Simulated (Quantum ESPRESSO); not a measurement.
# Voltage at the next charge: 2H-TaS2, 1 layer against an electrode

Method. Quantum ESPRESSO 7.5, LDA, GBRV ultrasoft; ESM with bc3, a metal electrode 7.18 Å above the top atoms; cell area 9.666 Å²; ions fixed. V is the potential energy of an electron at the electrode over the slab's Fermi level, divided by e, so that it equals the work function at zero charge; positive charge removes electrons.

```tsv
charge (e a cell)	V (V)
0	6.186
0.0145	7.876
0.029	9.572
```

To predict: What is V at a charge of 0.058 e, and what capacitance do the rows imply?

By hand: The last two rows give dV/dq = (9.572 − 7.876)/(0.029 − 0.0145) = 117.0 V/e, so C = 1602/(9.666 × 117.0) = 1.42 µF/cm², an effective gap of 8.854/1.42 = 6.25 Å. At constant C, V = 9.572 + 117.0 × 0.029 = 12.96 V.

What the calculation gave: V = 12.980 V; the estimate misses by −0.02 V, 0.5 % of the step. Over the three intervals C goes 1.42, 1.42 and 1.41 µF/cm².

Caveats: Vacuum fills the gap; a dielectric or electrolyte would change C. The slab is thin.

Wall times in the study that this comes from, which may hold more runs than are used here (Quantum ESPRESSO's pw.x, SCF, LDA, TaS2, 3 atoms, k-mesh 30×30×1, cutoff 40 Ry): 4 runs, 2 to 2.5 min each, on 4 MPI ranks of Arm Neoverse V2, shared host.

[Logs are printed without paths, hosts, clocks, repeated set-up lines and the standing remarks that a program may print on its own settings, such as how far it seeks lower states.]
